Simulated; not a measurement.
# What other settings do to the phonons of BiB (model cell, started as layered BN type)

Aim: a phonon run on BiB (model cell, started as layered BN type) at the usual settings, then tests of other inputs against it.

Calculated with an electronic-structure code; DFT LDA, scalar-relativistic, plane waves, PAW.

Report form: the programs' logs are mostly left out.

The structure was built from a prototype and need not be the compound's stable phase.

**1. The starting structure**

It takes space group P6_3/mmc (No. 194, hexagonal). Conventional cell: a = 4.162 Å, b = 4.162 Å, c = 5.333 Å, α = 90.00°, β = 90.00°, γ = 120.00°. Nearest to B lie 5 Bi at 2.40 to 2.67 Å. Bi has 5 B at 2.40 to 2.67 Å nearest. Farther neighbours are not listed.

**2. Zone-centre response**

The cell comes from relaxations at this level that are not shown. The zone centre comes first: it holds the modes that light can see, as far as symmetry allows. No field response is asked, since the mesh shows no gap.

File input.yaml:

```yaml
crystal:
  lattice:
    - [4.1624801381, -2.9003e-06, 0.0]
    - [-2.0812375574, 3.6048149925, 0.0]
    - [0.0, 0.0, 5.3326373303]
  atoms:
    - { symbol: B, position: [0.3333333333, 0.6666666667, 0.25] }
    - { symbol: B, position: [0.6666666667, 0.3333333333, 0.75] }
    - { symbol: Bi, position: [0.6666666667, 0.3333333333, 0.25] }
    - { symbol: Bi, position: [0.3333333333, 0.6666666667, 0.75] }
kpoints:
  mp_grid: { grid: [12, 12, 8] }
hamiltonian:
  xc: lda
scf:
  occupations: { method: methfessel_paxton, width: 0.2 }
output:
  eigenvalues: true
phonons:
  method: dfpt
```

Started as:

```bash
dft run input.yaml --threads 4 --pin off --max-ram 7168MiB --backend cpu --events-out ev --progress --plain --runs-dir out
```

It took 33 s on 4 threads of Intel Xeon 6975P-C (Granite Rapids), shared host; peak memory 2.4 GiB.

This step gave:

| Quantity | Value |
| --- | --- |
| volume per atom | 20.00 Å³ |
| gap on the k-mesh | 0 eV |
| sum-rule residual before enforcement | 1.21e-5 eV/Å² |
| point group | 6/mmm |
| highest optical mode at the zone centre (no LO-TO term) | 475.6 cm⁻¹ |
| lowest optical zone-centre mode | -135.1 cm⁻¹ |

Patterns of degenerate modes are one choice out of their space. The modes at Γ (shares of kinetic energy by element, %) (negative means imaginary):

| mode | frequency (cm⁻¹) | symmetry | B % | Bi % |
| --- | --- | --- | --- | --- |
| 1 | -135.1 | A2u | 95 | 5 |
| 2 | -90.4 | B1g | 51 | 49 |
| 3 | 0.0 | acoustic | 5 | 95 |
| 4 | 0.0 | acoustic | 5 | 95 |
| 5 | 0.0 | acoustic | 5 | 95 |
| 6 | 76.0 | E2g | 4 | 96 |
| 7 | 76.0 | E2g | 4 | 96 |
| 8 | 144.4 | B1g | 49 | 51 |
| 9 | 459.6 | E1u | 95 | 5 |
| 10 | 459.6 | E1u | 95 | 5 |
| 11 | 475.6 | E2g | 96 | 4 |
| 12 | 475.6 | E2g | 96 | 4 |

Displacements in mode 1 (-135.1 cm⁻¹), the largest set to 1:
```
B1   0.00  0.00  1.00
B2   0.00  0.00  1.00
Bi3  0.00  0.00 -0.05
Bi4  0.00  0.00 -0.05
```

Displacements in mode 2 (-90.4 cm⁻¹), the largest set to 1:
```
B1   0.00  0.00 -1.00
B2   0.00  0.00  1.00
Bi3  0.00  0.00 -0.22
Bi4  0.00  0.00  0.22
```

Before it was imposed, the acoustic sum rule was missed by 1.2e-5 eV/Å². Small misses are needed for a sound result but don't prove that mesh and cutoff are converged. The lowest optical mode is imaginary, 135.1i cm⁻¹, so the energy falls along it.

**3. The dispersion**

Stability and thermal properties need the whole zone. Linear response on a 3×3×2 q mesh gives force constants as far as a supercell of that size would.

input.yaml: that of step 2 with these lines changed.

```diff
@@ -20 +20,9 @@
   method: dfpt
+  qmesh: [3, 3, 2]
+  temperatures: { t_max: 1000, t_step: 50 }
+  qpath:
+    path:
+      - [[0.0, 0.0, 0.0], [0.5, 0.0, 0.0], [0.33333333, 0.33333333, 0.0], [0.0, 0.0, 0.0], [0.0, 0.0, 0.5], [0.5, 0.0, 0.5], [0.33333333, 0.33333333, 0.5], [0.0, 0.0, 0.5]]
+      - [[0.5, 0.0, 0.5], [0.5, 0.0, 0.0]]
+      - [[0.33333333, 0.33333333, 0.5], [0.33333333, 0.33333333, 0.0]]
+    npoints: 10
```

The job ended after 4.7 min (4 threads; peak memory 3.6 GiB; 18 min of CPU time).

This step gave:

```
sum-rule residual before enforcement                    : 5.07e-5 eV/Å²
lowest frequency on the path                            : -135.1 cm⁻¹
highest frequency on the path or at a solved wavevector : 475.6 cm⁻¹
lowest mode on the q mesh (acoustic modes at Γ apart)   : -135.1 cm⁻¹
```

Frequencies (cm⁻¹) solved at each irreducible wavevector; negative means imaginary. Frequencies by wavevector, by row:

| q in reciprocal lattice units | star | mode 1 | mode 2 | mode 3 | mode 4 | mode 10 | mode 11 | mode 12 |
| --- | --- | --- | --- | --- | --- | --- | --- | --- |
| 0 0 0 | 1 | -135.1 | -90.4 | 0 | 0 | 459.6 | 475.6 | 475.6 |
| 0 0 -0.5 | 1 | 50 | 50 | 50 | 50 | 466.7 | 466.7 | 466.7 |
| 0 0.3333 0 | 6 | -112.2 | -63.4 | 29.1 | 74.8 | 415.2 | 448.7 | 449.2 |
| 0 0.3333 -0.5 | 6 | 46.3 | 46.3 | 63.2 | 63.2 | 429.8 | 439.9 | 439.9 |
| 0.3333 0.3333 0 | 2 | -114.7 | -114.7 | 60.4 | 96.5 | 382.3 | 415.6 | 442.8 |
| 0.3333 0.3333 -0.5 | 2 | 34.5 | 34.5 | 89.6 | 89.6 | 405.6 | 440.5 | 440.5 |

Symmetry leaves 6 wavevectors to solve. The lowest mode among them, the acoustic zeros apart, lies at Γ and is imaginary, 135.1i cm⁻¹, so the energy falls along it.

**4. Test: a key typed from memory**

The change under test: a key typed from memory. Against the base run the input also has no q mesh and a cap on SCF iterations.

input.yaml, the sections that differ from step 3:

```yaml
scf:
  occupations: { method: methfessel_paxton, width: 0.2 }
  max_iter: 60
phonons:
  method: dfpt
  tr2_ph: [2, 2, 2]
# crystal, kpoints, hamiltonian, output: as in step 3
```

It took 0.02 s on 4 threads; peak memory 0.04 GiB.

The input was rejected at the start.

The program's message: “Error: YAML parse error: error: line 22 column 3: unknown field `tr2_ph`, expected one of method, supercell, amplitude, qpath, qmesh, interpolated_qmesh, qpoints, eigenvectors, temperatures, dr2_thres …”

A key was misspelt on purpose.

**5. Test: response accuracy high**

The change under test: response accuracy high. The key sets when the response loops end. Against the base run the input also has a 2×2×2 q mesh.

input.yaml, the sections that differ from step 4:

```yaml
scf:
  occupations: { method: methfessel_paxton, width: 0.2 }
phonons:
  method: dfpt
  qmesh: [2, 2, 2]
  temperatures: { t_max: 1000, t_step: 50 }
  qpath:
    path:
      - [[0.0, 0.0, 0.0], [0.5, 0.0, 0.0], [0.33333333, 0.33333333, 0.0], [0.0, 0.0, 0.0], [0.0, 0.0, 0.5], [0.5, 0.0, 0.5], [0.33333333, 0.33333333, 0.5], [0.0, 0.0, 0.5]]
      - [[0.5, 0.0, 0.5], [0.5, 0.0, 0.0]]
      - [[0.33333333, 0.33333333, 0.5], [0.33333333, 0.33333333, 0.0]]
    npoints: 10
  response_accuracy: high
# crystal, kpoints, hamiltonian, output: as in step 4
```

It took 2.6 min on 4 threads; peak memory 2.2 GiB; 10 min of CPU time.

Numbers from this step:

```
sum-rule residual before enforcement : 5.15e-5 eV/Å²
```

Frequencies (cm⁻¹) solved at each irreducible wavevector; negative means imaginary. Frequencies by wavevector, by row:

| q in reciprocal lattice units | star | mode 1 | mode 2 | mode 3 | mode 4 | mode 10 | mode 11 | mode 12 |
| --- | --- | --- | --- | --- | --- | --- | --- | --- |
| 0 0 0 | 1 | -135.1 | -90.4 | 0 | 0 | 459.6 | 475.6 | 475.6 |
| 0 0 -0.5 | 1 | 50 | 50 | 50 | 50 | 466.7 | 466.7 | 466.7 |
| 0 -0.5 0 | 3 | -125.2 | -90.4 | 34.6 | 88.9 | 413.4 | 439.2 | 443.8 |
| 0 -0.5 -0.5 | 3 | 47.8 | 47.8 | 66.8 | 66.8 | 423.9 | 439.3 | 439.3 |

Patterns of degenerate modes are one choice out of their space. The modes at Γ (shares of kinetic energy by element, %) (negative means imaginary):

(Unchanged from step 2.)

With response accuracy high the modes at Γ move by less than 0.1 cm⁻¹.

**6. Test: Methfessel-Paxton smearing 0.05 eV**

The change under test: Methfessel-Paxton smearing 0.05 eV. Smearing changes how the states near the Fermi level or the gap screen a displacement. Against the base run the input also has a 2×2×2 q mesh.

input.yaml: that of step 5 with these lines changed.

```diff
@@ -15,3 +15,3 @@
 scf:
-  occupations: { method: methfessel_paxton, width: 0.2 }
+  occupations: { method: methfessel_paxton, width: 0.05 }
 output:
@@ -28,2 +28 @@
     npoints: 10
-  response_accuracy: high
```

Run time: 2.1 min. Hardware: 4 threads; peak memory 2.2 GiB.

Numbers from this step:

| Item | Value |
| --- | --- |
| sum-rule residual before enforcement | 1.19e-5 eV/Å² |
| lowest frequency on the path | -125.8 cm⁻¹ |
| highest frequency on the path or at a solved wavevector | 470.5 cm⁻¹ |
| highest optical mode at the zone centre (no LO-TO term) | 470.5 cm⁻¹ |
| lowest optical zone-centre mode | -125.8 cm⁻¹ |
| lowest mode on the q mesh (acoustic modes at Γ apart) | -125.8 cm⁻¹ |

Frequencies (cm⁻¹) solved at each irreducible wavevector; negative means imaginary. Frequencies by wavevector, by row:

| q in reciprocal lattice units | star | mode 1 | mode 2 | mode 3 | mode 4 | mode 10 | mode 11 | mode 12 |
| --- | --- | --- | --- | --- | --- | --- | --- | --- |
| 0 0 0 | 1 | -125.8 | 0 | 0 | 0 | 461.3 | 470.5 | 470.5 |
| 0 0 -0.5 | 1 | 50.5 | 50.5 | 50.5 | 50.5 | 467.9 | 467.9 | 467.9 |
| 0 -0.5 0 | 3 | -77.5 | -56.7 | 34.5 | 89.6 | 414.6 | 436.1 | 446.8 |
| 0 -0.5 -0.5 | 3 | 48.7 | 48.7 | 67.2 | 67.2 | 425.2 | 440.2 | 440.2 |

Patterns of degenerate modes are one choice out of their space. Modes at Γ, with each element's share of the kinetic energy (negative means imaginary):

| mode | frequency (cm⁻¹) | symmetry | B % | Bi % |
| --- | --- | --- | --- | --- |
| 1 | -125.8 | A2u | 95 | 5 |
| 2 | 0.0 | acoustic | 5 | 95 |
| 3 | 0.0 | acoustic | 5 | 95 |
| 4 | 0.0 | acoustic | 5 | 95 |
| 5 | 76.4 | E2g | 4 | 96 |
| 6 | 76.4 | E2g | 4 | 96 |
| 7 | 97.1 | B1g | 0 | 100 |
| 8 | 235.7 | B1g | 100 | 0 |
| 9 | 461.3 | E1u | 95 | 5 |
| 10 | 461.3 | E1u | 95 | 5 |
| 11 | 470.5 | E2g | 96 | 4 |
| 12 | 470.5 | E2g | 96 | 4 |

With Methfessel-Paxton smearing 0.05 eV the modes at Γ move by up to 187.4 cm⁻¹.

**7. What came out**

| Quantity | Value |
| --- | --- |
| highest optical mode at the zone centre (no LO-TO term), base | 476 cm⁻¹ |
| lowest optical zone-centre mode, base | -135 cm⁻¹ |
| highest optical mode at the zone centre (no LO-TO term), response accuracy high | 476 cm⁻¹ |
| lowest optical zone-centre mode, response accuracy high | -135 cm⁻¹ |
| highest optical mode at the zone centre (no LO-TO term), Methfessel-Paxton smearing 0.05 eV | 470 cm⁻¹ |
| lowest optical zone-centre mode, Methfessel-Paxton smearing 0.05 eV | -126 cm⁻¹ |

In words: Of the tests that ran, the largest move (187.4 cm⁻¹) comes with Methfessel-Paxton smearing 0.05 eV. With a key typed from memory the run was refused at the start: a misspelt key. With response accuracy high the modes at Γ move by less than 0.1 cm⁻¹. With Methfessel-Paxton smearing 0.05 eV the modes at Γ move by up to 187.4 cm⁻¹. The base run itself has imaginary modes: it ran to its end, but the structure is not a minimum. With no gap, or one that is small against the smearing, the frequencies hang on the k mesh and the smearing, most of all near Kohn anomalies. Spin-orbit coupling is left out, which can matter for the heavy elements here. The starting cell was built on a prototype and not taken from a measurement, so the phase need not exist. These are harmonic frequencies at zero temperature: anharmonic shifts, linewidths and thermal expansion are left out.

[Logs are printed without paths, hosts, clocks, repeated set-up lines and the standing remarks that a program may print on its own settings, such as how far it seeks lower states.]

[Hosts, paths, dates, database ids (printed as entryN), source tags and the programs' standing remarks are cut or masked in the printed files.]
